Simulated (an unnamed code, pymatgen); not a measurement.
# BeCd₃: calculated diffraction lines

Space group I4/mmm (no. 139), a = 4.2066 Å, c = 8.3585 Å.

| site | atom | x | y | z |
| --- | --- | --- | --- | --- |
| 2b | Cd | 1/2 | 1/2 | 0 |
| 4d | Cd | 1/2 | 0 | 1/4 |
| 2a | Be | 0 | 0 | 0 |

A made-up structure: cell and coordinates come from a r2SCAN relaxation of a made-up starting structure.

Q: Which lines appear with Mo Kα1 X-rays, λ = 0.7093 Å between 1° and 40°, and how strong are they (lines of intensity 1 or more; isotropic B of 0.45 Å² (Cd) and 0.85 Å² (Be))?

| 2θ (°) | d (Å) | I | hkl |
| --- | --- | --- | --- |
| 9.736 | 4.1793 | 9.4 | 002 |
| 10.832 | 3.7576 | 29.4 | 101 |
| 13.695 | 2.9745 | 8.3 | 110 |
| 16.830 | 2.4234 | 100.0 | 112 |
| 17.564 | 2.3229 | 8.6 | 103 |
| 19.415 | 2.1033 | 33.3 | 200 |
| 19.543 | 2.0896 | 16.3 | 004 |
| 21.761 | 1.8788 | 4.6 | 202 |
| 22.283 | 1.8353 | 8.6 | 211 |
| 23.942 | 1.7099 | 3.4 | 114 |
| 26.296 | 1.5591 | 5.0 | 213 |
| 26.392 | 1.5535 | 2.5 | 105 |
| 27.591 | 1.4873 | 11.1 | 220 |
| 27.683 | 1.4824 | 21.9 | 204 |
| 29.323 | 1.4012 | 1.8 | 222 |
| 29.720 | 1.3829 | 1.7 | 301 |
| 30.925 | 1.3302 | 1.4 | 310 |
| 32.495 | 1.2676 | 25.2 | 312 |
| 32.654 | 1.2616 | 12.4 | 116 |
| 32.896 | 1.2525 | 1.2 | 303 |
| 32.975 | 1.2496 | 2.3 | 215 |
| 34.038 | 1.2117 | 10.7 | 224 |
| 35.748 | 1.1555 | 1.7 | 321 |
| 36.847 | 1.1222 | 1.6 | 314 |
| 38.483 | 1.0762 | 1.3 | 323 |
| 39.417 | 1.0517 | 3.1 | 400 |
| 39.685 | 1.0448 | 1.5 | 008 |

The strongest lines are 112 at 16.83°, 200 at 19.41° and 101 at 10.83°. Calculated with pymatgen: kinematic powder X-ray diffraction, neutral independent atoms without anomalous dispersion, Lorentz-polarisation factor of an unpolarised beam without monochromator.

Intensity goes as |F|² × multiplicity × Lorentz-polarisation factor, with F = Σ f exp(−B s²) × Σ exp 2πi(hx + ky + lz) over the elements, s = sin θ/λ (f in electrons):

| hkl | s (Å⁻¹) | Cd: f·T × phase sum | Be: f·T × phase sum | abs F | m | LP | I |
| --- | --- | --- | --- | --- | --- | --- | --- |
| 112 | 0.206 | 37.84 × (6.00) | 1.95 × (2.00) | 231.0 | 8 | 90.4 | 100.0 |
| 202 | 0.266 | 33.97 × (-2.00) | 1.66 × (2.00) | 64.6 | 8 | 53.2 | 4.6 |
| 200 | 0.238 | 35.79 × (6.00) | 1.78 × (2.00) | 218.3 | 4 | 67.4 | 33.3 |

For 112, |F| is 100 % of what all atoms in phase would give; for 202 it is 31 %.

Wall times of the underlying runs (BeCd3), all on 4 threads of AMD EPYC 9B45 (Zen 5), shared host:

| program | run | level | atoms | k-mesh | cutoff | wall time |
| --- | --- | --- | --- | --- | --- | --- |
| pymatgen | X-ray powder pattern | – | – | – | – | 0.81 s |
| unnamed code | cell relaxation | r2SCAN | 4 | 9×9×9 | 500 eV | 12 s |

[A formula made up here can match a known compound.]
